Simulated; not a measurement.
# Calculated records

```xyz
3
Lattice="3.219 0.000 0.000 -1.610 2.788 0.000 0.000 0.000 5.219" Properties=species:S:1:pos:R:3 pbc="T T T" subject="HfO2 (model cell, started as CdI2 type): from the cell to its phonons" method="DFT PBEsol, scalar-relativistic, plane waves, PAW" program="unnamed code" settings_of_one_run="cutoff 420 eV, 9×9×4 k-mesh, 3×3×2 q-mesh, fixed occupations" cost="5 runs, 7.5 min in all on 4 threads of Arm Neoverse V1, shared host (the runs of this entry)" notes="The structure was built from a prototype and need not be the compound’s stable phase. The program’s warnings: phonon interpolation lacks quadrupole term. The program warns that the interpolation holds no quadrupole term, so branches close to Γ can be off in this crystal. Spin-orbit coupling is left out, which can matter for the heavy elements here. The starting cell was built on a prototype and not taken from a measurement, so the phase need not exist. With the macroscopic field of the longitudinal modes the top of the zone-centre spectrum lies at 637 cm⁻¹, against 549 cm⁻¹ without it. These are harmonic frequencies at zero temperature: anharmonic shifts, linewidths and thermal expansion are left out." space_group_after_relaxation_within_0p01_a="P-3m1" volume_per_atom="15.6 Å³" gap_on_the_k_mesh="4.79 eV" highest_optical_mode_at_the_zone_centre_no_lo_to_term="549 cm⁻¹" top_of_the_zone_centre_spectrum_with_the_field="637 cm⁻¹" lowest_optical_zone_centre_mode="276 cm⁻¹" mean_high_frequency_dielectric_constant="3.71" mean_static_dielectric_constant="16.7" largest_born_charge_third_of_the_trace="4.78 e" lowest_mode_on_the_q_mesh_acoustic_modes_at_gamma_apart="2.5 cm⁻¹" highest_frequency_on_the_path_or_at_a_solved_wavevector="647 cm⁻¹" zero_point_energy_per_atom="66.1 meV" heat_capacity_at_300_k="19.0 J/(mol atoms K)" vibrational_entropy_at_300_k="21.4 J/(mol atoms K)" debye_temperature_second_moment="747 K" imaginary_modes_on_the_3x3x2_q_mesh="none"
Hf    0.000    0.000    0.000
O     0.000    1.859    0.965
O     1.610    0.929    4.254
```

[Logs are printed without paths, hosts, clocks, repeated set-up lines and the standing remarks that a program may print on its own settings, such as how far it seeks lower states.]

[Hosts, paths, dates, database ids (printed as entryN), source tags and the programs' standing remarks are cut or masked in the printed files.]
